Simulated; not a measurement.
# Relaxing hcp Mg, size series (36 atoms)

Aim: bring hcp Mg, size series (36 atoms) to a nearby minimum of the energy and see what moves.

Program: an electronic-structure code. Level of theory: Kohn-Sham DFT, PBE, PAW (set soft_2), plane waves. Results are calculated unless marked as measured.

## 1. The structure

The cell holds 36 atoms: 36 Mg. Its edges and angles: a = 9.627 Å, b = 9.627 Å, c = 10.422 Å, α = 90.0°, β = 90.0°, γ = 120.0°. It derives from Mg (hcp), repeated 3×3×2. Hcp Mg (a = 3.209 Å, c = 5.211 Å), 3 x 3 x 2 conventional cells; every coordinate displaced by a Gaussian of 0.05 Å.

## 2. Single point at the start

A single point comes first, to see the forces before anything moves.

input.yaml reads:

```yaml
crystal:
  lattice:
    - [9.627, 0.0, 0.0]
    - [-4.8135, 8.33723, 0.0]
    - [0.0, 0.0, 10.422]
  atoms:
    - { symbol: Mg, position: [0.9995, 0.99107, 0.99685] }
    - { symbol: Mg, position: [0.11786, 0.22344, 0.24904] }
    - { symbol: Mg, position: [0.00994, 0.00472, 0.49935] }
    - { symbol: Mg, position: [0.11201, 0.22106, 0.74634] }
    [... 26 atom lines left out ...]
    - { symbol: Mg, position: [0.65432, 0.31391, 0.50472] }
    - { symbol: Mg, position: [0.78265, 0.55755, 0.75295] }
    - { symbol: Mg, position: [0.6734, 0.66898, 0.00093] }
    - { symbol: Mg, position: [0.78543, 0.89454, 0.25641] }
    - { symbol: Mg, position: [0.66524, 0.66968, 0.49404] }
    - { symbol: Mg, position: [0.77811, 0.88566, 0.75494] }
kpoints:
  mp_grid: { grid: [2, 2, 2] }
hamiltonian:
  xc: pbe
scf:
  occupations: { method: fermi_dirac, width: 0.1 }
output:
  forces: true
  stress: true
  populations: intrinsic
  dos:
    method: { smearing: { sigma: 0.15 } }
    de: 0.1
    projected: { site_lists: { Mg: [Mg] } }
  eigenvalues: true
```

Run with:

```sh
> dft run input.yaml --threads 4 --pin off --max-ram 8192MiB --backend cpu --events-out ev --progress --plain --runs-dir out
```

The job ended after 35 s (4 threads of Arm Neoverse V2, shared host; peak memory 3.2 GiB; 2.2 min of CPU time).

Read from the output:

* free energy: -69255.7535 eV
* free energy per atom: -1923.7709 eV/atom
* SCF cycles: 6
* pressure: -0.2261 GPa
* r.m.s. force component: 0.1335 eV/Å
* longest force: 0.4622 eV/Å
* Fermi energy: 5.473 eV
* levels partly filled by over 2 per cent: 73
* spilling of the projection: 0.007424

The r.m.s. force component of 0.13 eV/Å and the pressure of -0.23 GPa set the starting point.

Length of the force by element:

```
element  coordination  atoms  mean length of the force (eV/Å)  spread   least   most
     Mg           all     36                            0.211  0.0955  0.0228  0.462
```

## 3. Relaxation

The atoms are relaxed in the fixed cell, aiming at the force tolerance of the input.

input.yaml, the sections that differ from step 2:

```yaml
output:
  forces: true
relax:
  f_tol: 0.05
  max_steps: 53
# crystal, kpoints, hamiltonian, scf: as in step 2
```

Elapsed: 57 s, on 4 threads; peak memory 3.3 GiB.

Step by step:

```
step  energy less that of the first step (eV)  largest force component (eV/Å)
   1                                   0.0000                          0.3533
   2                                  -0.2825                          0.0733
   3                                  -0.2957                          0.0031
```

The atoms that moved most (Å):

```
atom      dx      dy      dz  length
Mg31   0.025   0.157  -0.044   0.165
Mg29   0.099   0.014  -0.102   0.143
 Mg8   0.112  -0.023   0.006   0.115
Mg15   0.031   0.100   0.029   0.109
Mg21  -0.085   0.059  -0.030   0.108
 Mg5   0.085  -0.045  -0.046   0.106
Mg30  -0.001  -0.004   0.106   0.106
Mg17  -0.090   0.020   0.047   0.103
```

The relaxed structure:

```cif
data_structure
_symmetry_space_group_name_H-M 'P 1'
_symmetry_Int_Tables_number 1
_cell_length_a 9.6270
_cell_length_b 9.6270
_cell_length_c 10.4220
_cell_angle_alpha 90.000
_cell_angle_beta 90.000
_cell_angle_gamma 120.000
_cell_volume 836.50
loop_
_atom_site_label
_atom_site_type_symbol
_atom_site_fract_x
_atom_site_fract_y
_atom_site_fract_z
_atom_site_occupancy
Mg1 Mg 0.99982 0.99966 0.00024 1
Mg2 Mg 0.11106 0.22201 0.25022 1
Mg3 Mg 0.99994 0.99976 0.50023 1
Mg4 Mg 0.11089 0.22192 0.75028 1
Mg5 Mg 0.99981 0.33310 0.00037 1
Mg6 Mg 0.11100 0.55539 0.25026 1
Mg7 Mg 0.99982 0.33300 0.50030 1
Mg8 Mg 0.11087 0.55530 0.75023 1
Mg9 Mg 0.99986 0.66630 0.00021 1
Mg10 Mg 0.11084 0.88847 0.25022 1
Mg11 Mg 0.99949 0.66617 0.50025 1
Mg12 Mg 0.11086 0.88853 0.75026 1
Mg13 Mg 0.33313 0.99961 0.00030 1
Mg14 Mg 0.44416 0.22177 0.25038 1
Mg15 Mg 0.33292 0.99937 0.50029 1
Mg16 Mg 0.44416 0.22178 0.75033 1
Mg17 Mg 0.33321 0.33295 0.00025 1
Mg18 Mg 0.44433 0.55530 0.25019 1
Mg19 Mg 0.33324 0.33304 0.50026 1
Mg20 Mg 0.44419 0.55513 0.75021 1
Mg21 Mg 0.33320 0.66625 0.00028 1
Mg22 Mg 0.44438 0.88868 0.25030 1
Mg23 Mg 0.33309 0.66628 0.50026 1
Mg24 Mg 0.44430 0.88855 0.75034 1
Mg25 Mg 0.66655 0.99969 0.00044 1
Mg26 Mg 0.77772 0.22203 0.25044 1
Mg27 Mg 0.66649 0.99965 0.50044 1
Mg28 Mg 0.77760 0.22191 0.75048 1
Mg29 Mg 0.66631 0.33291 0.00049 1
Mg30 Mg 0.77752 0.55515 0.25025 1
Mg31 Mg 0.66630 0.33272 0.50045 1
Mg32 Mg 0.77749 0.55512 0.75033 1
Mg33 Mg 0.66658 0.66645 0.00029 1
Mg34 Mg 0.77775 0.88868 0.25041 1
Mg35 Mg 0.66644 0.66631 0.50023 1
Mg36 Mg 0.77756 0.88851 0.75036 1
```

The relaxation changed the energy by -8.21 meV/atom, and atoms moved by 0.079 Å r.m.s., 0.17 Å at most.

## 4. Distances and neighbours after relaxation

Bonds before and after, by the cutoffs listed below:

```
 pair  bonds before  bonds after  mean before (Å)  mean after (Å)  spread before (Å)  spread after (Å)
Mg-Mg           216          216            3.204           3.203              0.066             0.006
```

Density 1.74 g/cm³, 23.24 Å³ an atom.

Pair distribution function in bins of 0.1 Å:

```
r (Å)  total
 3.05   0.00
 3.15  11.00
 3.25  10.70
 3.35   0.00
 3.45   0.00
 3.55   0.00
 3.65   0.00
 3.75   0.00
 3.85   0.00
 3.95   0.00
 4.05   0.00
 4.15   0.00
 4.25   0.00
 4.35   0.00
 4.45   0.00
 4.55   5.42
 4.65   0.00
 4.75   0.00
 4.85   0.00
 4.95   0.00
 5.05   0.00
 5.15   0.00
 5.25   1.35
 5.35   0.00
 5.45   0.00
 5.55  10.70
 5.65   0.00
 5.75   0.00
 5.85   0.00
 5.95   0.00
 6.05   0.00
 6.15   5.91
 6.25   0.00
 6.35   0.00
 6.45   2.69
 6.55   0.00
 6.65   0.00
 6.75   0.00
 6.85   0.00
 6.95   0.00
 7.05   0.00
 7.15   4.31
 7.25   0.00
 7.35   0.00
```

Bonds by pair of elements; cutoffs follow the first minimum of g(r), held within bounds set by covalent radii, and pairs that aren't listed don't count as bonded:

```
pair A-B  cutoff (Å)  bonds  mean length (Å)  spread (Å)  shortest (Å)  B about A  A about B
   Mg-Mg        3.62    216             3.20       0.006          3.19         12         12
```

How many atoms have how many bonded neighbours:

```
element  mean  12
     Mg    12  36
```

The first peak of g(r) lies near 3.20 Å. By these cutoffs all Mg atoms have 12 bonded neighbours.

## 5. Single point at the relaxed geometry

One more single point at the end of the walk gives the fuller output and checks the residual forces.

input.yaml reads:

```yaml
crystal:
  lattice:
    - [9.627, 0.0, 0.0]
    - [-4.8135, 8.33723, 0.0]
    - [0.0, 0.0, 10.422]
  atoms:
    - { symbol: Mg, position: [0.99982, 0.99966, 0.00024] }
    - { symbol: Mg, position: [0.11106, 0.22201, 0.25022] }
    - { symbol: Mg, position: [0.99994, 0.99976, 0.50023] }
    - { symbol: Mg, position: [0.11089, 0.22192, 0.75028] }
    [... 26 atom lines left out ...]
    - { symbol: Mg, position: [0.6663, 0.33272, 0.50045] }
    - { symbol: Mg, position: [0.77749, 0.55512, 0.75033] }
    - { symbol: Mg, position: [0.66658, 0.66645, 0.00029] }
    - { symbol: Mg, position: [0.77775, 0.88868, 0.25041] }
    - { symbol: Mg, position: [0.66644, 0.66631, 0.50023] }
    - { symbol: Mg, position: [0.77756, 0.88851, 0.75036] }
kpoints:
  mp_grid: { grid: [2, 2, 2] }
hamiltonian:
  xc: pbe
scf:
  occupations: { method: fermi_dirac, width: 0.1 }
output:
  forces: true
  stress: true
  populations: true
  dos:
    method: { smearing: { sigma: 0.15 } }
    de: 0.1
    projected: { site_lists: { Mg: [Mg] } }
  eigenvalues: true
  write_density: true
  write_potential: true
  volumetric_format: npy
```

Wall time 41 s (4 threads); peak memory 3.2 GiB; 2.7 min of CPU time.

Read from the output:

| Item | Value |
| --- | --- |
| free energy | -69256.0491 eV |
| free energy per atom | -1923.7791 eV/atom |
| SCF cycles | 7 |
| pressure | -0.3731 GPa |
| r.m.s. force component | 0.00111 eV/Å |
| longest force | 0.00387 eV/Å |
| Fermi energy | 5.471 eV |
| levels partly filled by over 2 per cent | 70 |
| spilling of the projection | 0.0559 |

Density of states as counts of states in windows of 1 eV (from the Fermi level), total and the larger projections:

```
from (eV)  to (eV)  total  Mg s
      -14       -7    0.0   0.0
       -7       -6    2.5   2.5
       -6       -5    4.8   4.8
       -5       -4   10.4  10.2
       -4       -3   11.0  10.2
       -3       -2   10.8   9.1
       -2       -1   15.1   9.3
       -1        0   17.3   5.7
        0        1   16.0   6.0
        1        2   15.2   3.5
```

The stored curve holds about 72 of the 360 electrons; the rest, give or take the few that broadening carries across the Fermi level, lie in deeper levels below its range.

The levels nearest the highest filled one (over half full), pooled over k-points and spins:

```
level less the highest filled one (eV)  occupation
                               -5.0e-4        1.20
                               -5.0e-4        1.20
                               -3.0e-4        1.20
                               -1.0e-4        1.20
                               -1.0e-4        1.20
                                     0        1.20
                                 0.328       0.106
                                 0.328       0.106
                                 0.328       0.106
                                 0.328       0.106
                                 0.391       0.058
                                 0.391       0.058
```

## 6. Results

| Quantity | Value |
| --- | --- |
| energy change in the relaxation | -8.213 meV/atom |
| r.m.s. displacement | 0.079 Å |
| largest displacement | 0.165 Å |
| free energy per atom | -1923.7791 eV/atom |
| density | 1.737 g/cm³ |
| pressure | -0.3731 GPa |
| r.m.s. force component | 0.00111 eV/Å |
| wall time of the 3 DFT runs | 2.2 min |

What this shows: Relaxation lowers the energy by 8.21 meV/atom and moves atoms by 0.079 Å r.m.s.; the r.m.s. force component goes from 0.13 to 0.0011 eV/Å, the pressure goes from -0.23 to -0.37 GPa. By the final cutoffs no bond was broken or made. The r.m.s. move is of the size of the random displacements put into the start (0.087 Å r.m.s. in three dimensions). First to last step the energy falls by 0.296 eV; the largest move, 0.16 Å, is that of Mg31. The Mg-Mg bonds go from 3.204 Å (spread 0.066) to 3.203 Å (spread 0.006). Counting bonds as in the table, all Mg atoms have 12 bonded neighbours. Levels near the Fermi energy are neither full nor empty under the smearing, so no gap is quoted.

[Logs are printed without paths, hosts, clocks, repeated set-up lines and the standing remarks that a program may print on its own settings, such as how far it seeks lower states.]

[Hosts, paths, dates, database ids (printed as entryN), source tags and the programs' standing remarks are cut or masked in the printed files.]
